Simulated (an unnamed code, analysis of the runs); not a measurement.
# A single-molecule junction: 1,5-naphthalene with amine ends, between Au (111) faces with adatoms

Aim: how well does this molecule conduct, and through which levels?

Calculated with the unnamed code; DFT PBE, plane waves, PAW; relaxation of a junction, electrodes held but for their tips, in the first sound run; inputs show where later runs differ.

This is a report of a sequence of runs, with most program output left out.

## Step 1: The structure

The cell holds 96 atoms: 74 Au, 2 N, 10 C and 10 H. Its edges and angles: a = 8.825 Å, b = 8.825 Å, c = 30.843 Å, α = 90.0°, β = 90.0°, γ = 60.0°. Electrodes: Au (111) 3x3 face with an adatom; the apex atoms were set 9.563 Å apart; the free molecule is Nc1cccc2c(N)cccc12. Regions: lower lead, 37 atoms (37 Au); bridge, 22 atoms (2 N, 10 C and 10 H); upper lead, 37 atoms (37 Au). The structure is stacked along c, and the current runs across the ab planes.

## Step 2: Relaxation of the scattering region

The bridge and the electrodes' tips relax, while 72 atoms stay at the lead's spacing, so that the ends still repeat as a lead.

The input, input.yaml:

```yaml
crystal:
  lattice:
    - [8.8246926292, 0.0, 0.0]
    - [4.4123463146, 7.6424079975, 0.0]
    - [0.0, 0.0, 30.8425590718]
  atoms:
    - { symbol: Au, position: [0.722222222, 0.722222222, 0.0] }
    - { symbol: Au, position: [0.722222222, 0.055555556, 0.0] }
    - { symbol: Au, position: [0.722222222, 0.388888889, 0.0] }
    - { symbol: Au, position: [0.055555556, 0.722222222, 0.0] }
    - { symbol: Au, position: [0.055555556, 0.055555556, 0.0] }
    - { symbol: Au, position: [0.055555556, 0.388888889, 0.0] }
    - { symbol: Au, position: [0.388888889, 0.722222222, 0.0] }
    - { symbol: Au, position: [0.388888889, 0.055555556, 0.0] }
    - { symbol: Au, position: [0.388888889, 0.388888889, 0.0] }
    - { symbol: Au, position: [0.833333333, 0.833333333, 0.077872174] }
    - { symbol: Au, position: [0.833333333, 0.166666667, 0.077872174] }
    - { symbol: Au, position: [0.833333333, 0.5, 0.077872174] }
    - { symbol: Au, position: [0.166666667, 0.833333333, 0.077872174] }
    - { symbol: Au, position: [0.166666667, 0.166666667, 0.077872174] }
    - { symbol: Au, position: [0.166666667, 0.5, 0.077872174] }
    - { symbol: Au, position: [0.5, 0.833333333, 0.077872174] }
    - { symbol: Au, position: [0.5, 0.166666667, 0.077872174] }
    - { symbol: Au, position: [0.5, 0.5, 0.077872174] }
    - { symbol: Au, position: [0.944444444, 0.944444444, 0.155744348] }
    - { symbol: Au, position: [0.944444444, 0.277777778, 0.155744348] }
    - { symbol: Au, position: [0.944444444, 0.611111111, 0.155744348] }
    - { symbol: Au, position: [0.277777778, 0.944444444, 0.155744348] }
    - { symbol: Au, position: [0.277777778, 0.277777778, 0.155744348] }
    - { symbol: Au, position: [0.277777778, 0.611111111, 0.155744348] }
    - { symbol: Au, position: [0.611111111, 0.944444444, 0.155744348] }
    - { symbol: Au, position: [0.611111111, 0.277777778, 0.155744348] }
    - { symbol: Au, position: [0.611111111, 0.611111111, 0.155744348] }
    - { symbol: Au, position: [0.055555556, 0.055555556, 0.233616521] }
    - { symbol: Au, position: [0.055555556, 0.388888889, 0.233616521] }
    - { symbol: Au, position: [0.055555556, 0.722222222, 0.233616521] }
[... 7 lines left out ...]
    - { symbol: "N", position: [0.349595195, 0.594515946, 0.367173942] }
    - { symbol: C, position: [0.472395251, 0.548156182, 0.401315191] }
    - { symbol: C, position: [0.619011554, 0.564805478, 0.392685025] }
    - { symbol: C, position: [0.740261135, 0.535005504, 0.424935588] }
    - { symbol: C, position: [0.712385432, 0.494616498, 0.466778063] }
    - { symbol: C, position: [0.561433482, 0.485794102, 0.4777907] }
    - { symbol: C, position: [0.438565908, 0.514205786, 0.444337071] }
    - { symbol: C, position: [0.287613694, 0.505383923, 0.455349721] }
    - { symbol: C, position: [0.259737571, 0.464995734, 0.497192204] }
    - { symbol: C, position: [0.380987391, 0.435195216, 0.529442746] }
    - { symbol: C, position: [0.527604043, 0.451843766, 0.52081257] }
    - { symbol: "N", position: [0.650404227, 0.4054837, 0.554953814] }
    - { symbol: H, position: [0.275564244, 0.536675625, 0.369959675] }
    - { symbol: H, position: [0.270491982, 0.726899976, 0.366328456] }
    - { symbol: H, position: [0.640092485, 0.597948682, 0.360133892] }
    - { symbol: H, position: [0.855923688, 0.544018724, 0.417609655] }
    - { symbol: H, position: [0.810840555, 0.472118573, 0.490978285] }
    - { symbol: H, position: [0.189158444, 0.527882102, 0.431149504] }
    - { symbol: H, position: [0.144074496, 0.455983564, 0.504518157] }
    - { symbol: H, position: [0.359906171, 0.402052521, 0.561993883] }
    - { symbol: H, position: [0.724435415, 0.463323787, 0.552168038] }
    - { symbol: H, position: [0.729507014, 0.273099527, 0.555799335] }
[... 29 lines left out ...]
    - { symbol: Au, position: [0.611111111, 0.944444444, 0.922127826] }
    - { symbol: Au, position: [0.611111111, 0.277777778, 0.922127826] }
    - { symbol: Au, position: [0.944444444, 0.611111111, 0.922127826] }
    - { symbol: Au, position: [0.944444444, 0.944444444, 0.922127826] }
    - { symbol: Au, position: [0.944444444, 0.277777778, 0.922127826] }
    - { symbol: Au, position: [0.277777778, 0.611111111, 0.922127826] }
    - { symbol: Au, position: [0.277777778, 0.944444444, 0.922127826] }
    - { symbol: Au, position: [0.277777778, 0.277777778, 0.922127826] }
kpoints:
  mp_grid: { grid: [2, 2, 1] }
scf:
  occupations: { method: fermi_dirac, width: 0.1 }
hamiltonian:
  xc: pbe
relax:
  constraints:
    - { sites: [0, 1, 2, 3, 4, 5, 6, 7, 8, 9, 10, 11, 12, 13, 14, 15, 16, 17, 18, 19, 20, 21, 22, 23, 24, 25, 26, 27, 28, 29, 30, 31, 32, 33, 34, 35, 60, 61, 62, 63, 64, 65, 66, 67, 68, 69, 70, 71, 72, 73, 74, 75, 76, 77, 78, 79, 80, 81, 82, 83, 84, 85, 86, 87, 88, 89, 90, 91, 92, 93, 94, 95] }
  f_tol: 0.05
  max_steps: 35
```

The run is started by

```console
$ dft run input.yaml --threads 16 --pin off --max-ram 61440MiB --backend cuda --events-out ev --progress --plain --runs-dir out --max-vram 78GiB
```

It took 37 s on 1 × NVIDIA GB200 with 16 threads of Arm Neoverse V2, shared host; peak memory 1.9 GiB; 1.8 min of CPU time.

Relaxation path:

| step | energy less that of the first step (eV) | largest force component (eV/Å) |
| --- | --- | --- |
| 1 | 0.0000 | 1.4365 |
| 2 | -0.3114 | 0.8819 |
| 3 | -0.4325 | 0.2831 |
| 4 | -0.4611 | 0.1991 |
| 5 | -0.5119 | 0.1842 |
| 6 | -0.5481 | 0.1317 |
| 7 | -0.5921 | 0.1731 |
| 8 | -0.6326 | 0.2413 |
| 9 | -0.6614 | 0.3298 |
| 10 | -0.6781 | 0.3618 |
| 11 | -0.6985 | 0.3102 |
| 12 | -0.7155 | 0.1957 |
| 13 | -0.7295 | 0.1437 |
| 14 | -0.7345 | 0.0760 |
| 15 | -0.7356 | 0.0347 |

The atoms that moved most (Å):

| atom | dx | dy | dz | length |
| --- | --- | --- | --- | --- |
| H56 | 0.169 | -1.388 | -1.433 | 2.002 |
| H53 | -0.169 | 1.388 | 1.433 | 2.002 |
| H57 | -0.383 | -1.356 | -1.018 | 1.738 |
| H52 | 0.383 | 1.356 | 1.018 | 1.738 |
| C46 | 0.078 | -0.997 | -1.013 | 1.424 |
| C41 | -0.078 | 0.997 | 1.013 | 1.424 |
| C47 | -0.228 | -0.993 | -0.772 | 1.278 |
| C40 | 0.228 | 0.993 | 0.772 | 1.278 |

Numbers from this step:

```yaml
energy_at_zero_smearing: -976478.2488 eV
```

The largest force component on a free atom ends at 0.035 eV/Å, under the limit of 0.05. The apex atoms end 9.69 Å apart, and their nearest bridge atoms lie at 2.36 Å (Au–N) and 2.36 Å (Au–N).

## Step 3: Transmission between the leads

This step: DFT PBE, plane waves, PAW; transmission of a junction between electrodes (unnamed code).

The cell is now read as a scatterer between two semi-infinite leads, named by two sites one period apart. The scattering states in its self-consistent potential are matched to the leads' states at each energy. A mesh across the current samples the surface zone of the faces.

The input, input.yaml:

```yaml
crystal:
  lattice:
    - [8.8246926292, 0.0, 0.0]
    - [4.4123463146, 7.6424079975, 0.0]
    - [0.0, 0.0, 30.8425590718]
  atoms:
    - { symbol: Au, position: [0.722222222, 0.722222222, -5.9e-09] }
    - { symbol: Au, position: [0.722222222, 0.055555556, -5.9e-09] }
    - { symbol: Au, position: [0.722222222, 0.388888889, -5.9e-09] }
    - { symbol: Au, position: [0.055555556, 0.722222222, -5.9e-09] }
    - { symbol: Au, position: [0.055555556, 0.055555556, -5.9e-09] }
    - { symbol: Au, position: [0.055555556, 0.388888889, -5.9e-09] }
    - { symbol: Au, position: [0.388888889, 0.722222222, -5.9e-09] }
    - { symbol: Au, position: [0.388888889, 0.055555556, -5.9e-09] }
    - { symbol: Au, position: [0.388888889, 0.388888889, -5.9e-09] }
    - { symbol: Au, position: [0.833333333, 0.833333333, 0.0778721681] }
    - { symbol: Au, position: [0.833333333, 0.166666667, 0.0778721681] }
    - { symbol: Au, position: [0.833333333, 0.5, 0.0778721681] }
    - { symbol: Au, position: [0.166666667, 0.833333333, 0.0778721681] }
    - { symbol: Au, position: [0.166666667, 0.166666667, 0.0778721681] }
    - { symbol: Au, position: [0.166666667, 0.5, 0.0778721681] }
    - { symbol: Au, position: [0.5, 0.833333333, 0.0778721681] }
    - { symbol: Au, position: [0.5, 0.166666667, 0.0778721681] }
    - { symbol: Au, position: [0.5, 0.5, 0.0778721681] }
    - { symbol: Au, position: [0.944444444, 0.944444444, 0.1557443416] }
    - { symbol: Au, position: [0.944444444, 0.277777778, 0.1557443416] }
    - { symbol: Au, position: [0.944444444, 0.611111111, 0.1557443416] }
    - { symbol: Au, position: [0.277777778, 0.944444444, 0.1557443416] }
    - { symbol: Au, position: [0.277777778, 0.277777778, 0.1557443416] }
    - { symbol: Au, position: [0.277777778, 0.611111111, 0.1557443416] }
    - { symbol: Au, position: [0.611111111, 0.944444444, 0.1557443416] }
    - { symbol: Au, position: [0.611111111, 0.277777778, 0.1557443416] }
    - { symbol: Au, position: [0.611111111, 0.611111111, 0.1557443416] }
    - { symbol: Au, position: [0.055555556, 0.055555556, 0.2336165151] }
    - { symbol: Au, position: [0.055555556, 0.388888889, 0.2336165151] }
    - { symbol: Au, position: [0.055555556, 0.722222222, 0.2336165151] }
[... 7 lines left out ...]
    - { symbol: "N", position: [0.3872254362, 0.6565455695, 0.3685412636] }
    - { symbol: C, position: [0.4746345153, 0.6230107875, 0.4092551706] }
    - { symbol: C, position: [0.579869019, 0.6947120992, 0.4177017872] }
    - { symbol: C, position: [0.6661976298, 0.6655173263, 0.4577697631] }
    - { symbol: C, position: [0.6483194025, 0.5644766718, 0.4892899744] }
    - { symbol: C, position: [0.5447219264, 0.4856179868, 0.4814972393] }
    - { symbol: C, position: [0.4552780736, 0.5143820132, 0.440630575] }
    - { symbol: C, position: [0.3516805975, 0.4355233282, 0.4328378399] }
    - { symbol: C, position: [0.3338023702, 0.3344826737, 0.4643580512] }
    - { symbol: C, position: [0.420130981, 0.3052879008, 0.5044260271] }
    - { symbol: C, position: [0.5253654847, 0.3769892125, 0.5128726437] }
    - { symbol: "N", position: [0.6127745638, 0.3434544305, 0.5535865507] }
    - { symbol: H, position: [0.2704701729, 0.6592994655, 0.3704751174] }
    - { symbol: H, position: [0.3647731639, 0.7725548542, 0.3556397318] }
    - { symbol: H, position: [0.5948407901, 0.7753155189, 0.3931359986] }
    - { symbol: H, position: [0.7460192333, 0.7256254143, 0.464055399] }
    - { symbol: H, position: [0.7121623586, 0.5495153881, 0.5205163657] }
    - { symbol: H, position: [0.2878376414, 0.4504846119, 0.4016114486] }
    - { symbol: H, position: [0.2539807667, 0.2743745857, 0.4580724153] }
    - { symbol: H, position: [0.4051592099, 0.2246844811, 0.5289918157] }
    - { symbol: H, position: [0.7295298271, 0.3407005345, 0.5516526969] }
    - { symbol: H, position: [0.6352268361, 0.2274451458, 0.5664880825] }
[... 29 lines left out ...]
    - { symbol: Au, position: [0.611111111, 0.944444444, 0.9221278201] }
    - { symbol: Au, position: [0.611111111, 0.277777778, 0.9221278201] }
    - { symbol: Au, position: [0.944444444, 0.611111111, 0.9221278201] }
    - { symbol: Au, position: [0.944444444, 0.944444444, 0.9221278201] }
    - { symbol: Au, position: [0.944444444, 0.277777778, 0.9221278201] }
    - { symbol: Au, position: [0.277777778, 0.611111111, 0.9221278201] }
    - { symbol: Au, position: [0.277777778, 0.944444444, 0.9221278201] }
    - { symbol: Au, position: [0.277777778, 0.277777778, 0.9221278201] }
kpoints:
  mp_grid: { grid: [4, 4, 1] }
scf:
  occupations: { method: fermi_dirac, width: 0.1 }
hamiltonian:
  xc: pbe
output:
  transmission:
    leads: [[87, 0]]
    e_range: [-1.54, 1.54]
    de: 0.035
    kmesh: [6, 6]
  dos: { projected: true, e_range: [-5, 4] }
  write_potential: true
  write_density: true
  volumetric_format: npy
  elf: true
```

Elapsed: 11 min, on 1 × NVIDIA GB200 with 16 threads; peak memory 33 GiB.

This step gave:

* energy at zero smearing: -976480.5066 eV
* transmission at the energy nearest the Fermi level, one spin: 0.004451
* step of the lead's Hamiltonian: 26.8 meV
* conductance of the junction: 0.004559 G₀
* conductance of the bulk lead, a 3×3 cell, mean over the mesh: 7.242 G₀
* channels of the bulk lead, one spin, mean over the mesh: 7.25

The transmission, one spin by energy, zero at the Fermi level:

| energy (eV) | transmission, one spin |
| --- | --- |
| -1.54 | 0.733 |
| -1.44 | 0.257 |
| -1.33 | 0.0875 |
| -1.23 | 0.0397 |
| -1.12 | 0.0222 |
| -1.01 | 0.0145 |
| -0.91 | 0.0106 |
| -0.81 | 0.00822 |
| -0.70 | 0.00677 |
| -0.59 | 0.00712 |
| -0.49 | 0.00626 |
| -0.39 | 0.0054 |
| -0.28 | 0.00581 |
| -0.17 | 0.00994 |
| -0.07 | 0.0045 |
| 0.00 | 0.00445 |
| 0.07 | 0.00476 |
| 0.17 | 0.00549 |
| 0.28 | 0.00660 |
| 0.39 | 0.00843 |
| 0.49 | 0.00727 |
| 0.59 | 0.00905 |
| 0.70 | 0.00907 |
| 0.81 | 0.0126 |
| 0.91 | 0.0202 |
| 1.01 | 0.0376 |
| 1.12 | 0.0934 |
| 1.23 | 0.387 |
| 1.29 | 0.628 |
| 1.33 | 0.456 |
| 1.44 | 0.234 |
| 1.54 | 0.121 |

Open channels of the lead, one spin against energy, zero at the Fermi level:

| energy (eV) | open channels of the lead, one spin |
| --- | --- |
| -1.54 | 4.86 |
| -1.44 | 4.69 |
| -1.33 | 5.19 |
| -1.23 | 5.53 |
| -1.12 | 5.53 |
| -1.01 | 6.03 |
| -0.91 | 6.03 |
| -0.81 | 6.03 |
| -0.70 | 6.03 |
| -0.59 | 6.08 |
| -0.49 | 6.42 |
| -0.39 | 6.42 |
| -0.28 | 7.42 |
| -0.17 | 7.25 |
| -0.07 | 7.25 |
| 0.00 | 7.25 |
| 0.07 | 7.25 |
| 0.17 | 7.25 |
| 0.28 | 7.25 |
| 0.39 | 7.25 |
| 0.49 | 7.25 |
| 0.59 | 7.75 |
| 0.70 | 7.92 |
| 0.81 | 7.92 |
| 0.91 | 7.92 |
| 1.01 | 7.92 |
| 1.12 | 7.86 |
| 1.23 | 7.83 |
| 1.33 | 7.5 |
| 1.44 | 7.83 |
| 1.54 | 7.83 |

Transmission over wavevector across the current, first component and second component. At 0.0000 eV from the Fermi level, one spin.

Values in units of 1e-3, 6 rows by 6 columns:
```
4.7 5.2 5.4 5.6 6.0 4.8
4.7 5.2 6.5 0.2 0.2 5.8
4.9 5.3 0.3 0.1 0.3 5.3
4.7 5.8 0.2 0.2 6.5 5.2
4.7 4.8 6.0 5.6 5.4 5.2
5.3 6.0 6.1 5.8 6.1 6.0
```
Columns: wavevector across the current, first component (fraction of b1) from -0.5 to 0.333; rows upwards: second component (fraction of b2) from -0.5 to 0.333.

The planar mean of the electrostatic potential energy, less the Fermi level oscillates, so the rows of the table below give means over windows of 2.5 Å about each position, cut where the curve ends. Its maxima inside the range that stand out by 2 % of the span (Å: eV): 1.1: 0.857, 3.6: 0.918, 6.0: 0.972, 8.6: 2.95, 10.4: 3.45, 11.9: 2.24, 18.1: 3.40, 19.7: 2.94, 22.4: 0.974, 24.7: 0.559, 27.1: 0.682, 29.7: 0.853. Its minima: 2.4: -16.2, 4.7: -16.1, 7.1: -15.9, 9.6: 2.31, 11.4: 1.74, 14.3: -0.369, 19.0: 2.29, 21.1: -15.8, 23.6: -16.1, 26.0: -16.1, 28.6: -15.9.

Planar mean of the electrostatic potential energy, less the Fermi level against z; means over each step:

z (Å), planar mean of the electrostatic potential energy, less the Fermi level (eV) and a bar from the least value:
```
     1.25       -8.2 
     3.75       -8.1 
     6.25       -8.0 
     8.75       -0.1 ######################
    11.25        2.4 #############################
    13.75        0.2 #######################
    16.25        1.3 ##########################
    18.75        2.8 ##############################
    21.25       -7.1 ###
    23.75       -7.5 ##
    26.25       -7.5 ##
    28.75       -7.6 #
```

By hand: the program gives 5.2374 × 10^11 S/m² over the cell's cross-section of 67.44 Å² = 6.744 × 10^-19 m², so one cell conducts 3.532 × 10^-7 S. Divided by G0 = 2e²/h = 7.748 × 10^-5 S this is 0.00456 G0, a resistance of 2831 kΩ.

The conductance is 0.00456 G₀. The value hangs on where a semilocal functional puts the molecule's levels, which is known only roughly. The lead's Hamiltonian steps by 26.8 meV, which the program calls too much for a lead. The largest term of the program's error estimate is 30 %, from band edges of the leads and from resonances.

## Step 4: Landauer integrals

This step: Landauer integrals over the computed T(E), interpolated linearly between its energies (analysis of the runs above).

Conductance and thermopower are moments of T(E) over the thermal window; sliding the window along E stands for a gate that leaves T(E) rigid.

This step gave:

```
conductance at 300 K, interpolated from T(E) : 0.004571 G₀
thermopower at 300 K                         : 0.8021 μV/K
Lorenz number over L0                        : 1.107
```

T(E) held rigid; rough near sharp steps of T(E). The conductance at 300 K by shift of the leads' level:

| shift of the leads' level (eV) | conductance at 300 K (G₀) |
| --- | --- |
| -1.200 | 0.0365 |
| -1.100 | 0.0212 |
| -1.050 | 0.0171 |
| -0.950 | 0.0121 |
| -0.850 | 0.00922 |
| -0.800 | 0.00823 |
| -0.700 | 0.00701 |
| -0.600 | 0.00701 |
| -0.550 | 0.00693 |
| -0.450 | 0.00584 |
| -0.350 | 0.00557 |
| -0.300 | 0.00591 |
| -0.200 | 0.00792 |
| -0.100 | 0.00572 |
| -0.050 | 0.00476 |
| 0.050 | 0.00471 |
| 0.100 | 0.00497 |
| 0.200 | 0.00577 |
| 0.300 | 0.00696 |
| 0.350 | 0.00774 |
| 0.450 | 0.00804 |
| 0.550 | 0.00830 |
| 0.600 | 0.00915 |
| 0.700 | 0.0100 |
| 0.800 | 0.0128 |
| 0.850 | 0.0158 |
| 0.950 | 0.0268 |
| 1.050 | 0.0557 |
| 1.100 | 0.0915 |
| 1.200 | 0.300 |

T(E) held rigid; rough near sharp steps of T(E). Thermopower at 300 K against shift of the leads' level:

| shift of the leads' level (eV) | thermopower at 300 K (μV/K) |
| --- | --- |
| -1.200 | 48.7 |
| -1.150 | 41.4 |
| -1.050 | 30.1 |
| -1.000 | 25.7 |
| -0.950 | 22.4 |
| -0.900 | 20.1 |
| -0.800 | 15.5 |
| -0.750 | 12.1 |
| -0.700 | 5.95 |
| -0.600 | -0.395 |
| -0.550 | 6.07 |
| -0.500 | 12.8 |
| -0.400 | 3.20 |
| -0.350 | -4.83 |
| -0.300 | -14.1 |
| -0.250 | -22.2 |
| -0.150 | 24.1 |
| -0.100 | 33.8 |
| -0.050 | 16.5 |
| 0.050 | -6.13 |
| 0.100 | -9.09 |
| 0.150 | -10.9 |
| 0.250 | -13.7 |
| 0.300 | -14.8 |
| 0.350 | -13.6 |
| 0.400 | -3.42 |
| 0.500 | -3.22 |
| 0.550 | -12.1 |
| 0.600 | -12.6 |
| 0.700 | -6.50 |
| 0.750 | -19.5 |
| 0.800 | -28.6 |
| 0.900 | -39.8 |
| 0.950 | -47.1 |
| 1.000 | -57.5 |
| 1.050 | -71.7 |
| 1.150 | -90.9 |
| 1.200 | -73.6 |

(Continued in part 2 of 2.)

[Logs are printed without paths, hosts, clocks, repeated set-up lines and the standing remarks that a program may print on its own settings, such as how far it seeks lower states.]

[Hosts, paths, dates, database ids (printed as entryN), source tags and the programs' standing remarks are cut or masked in the printed files.]
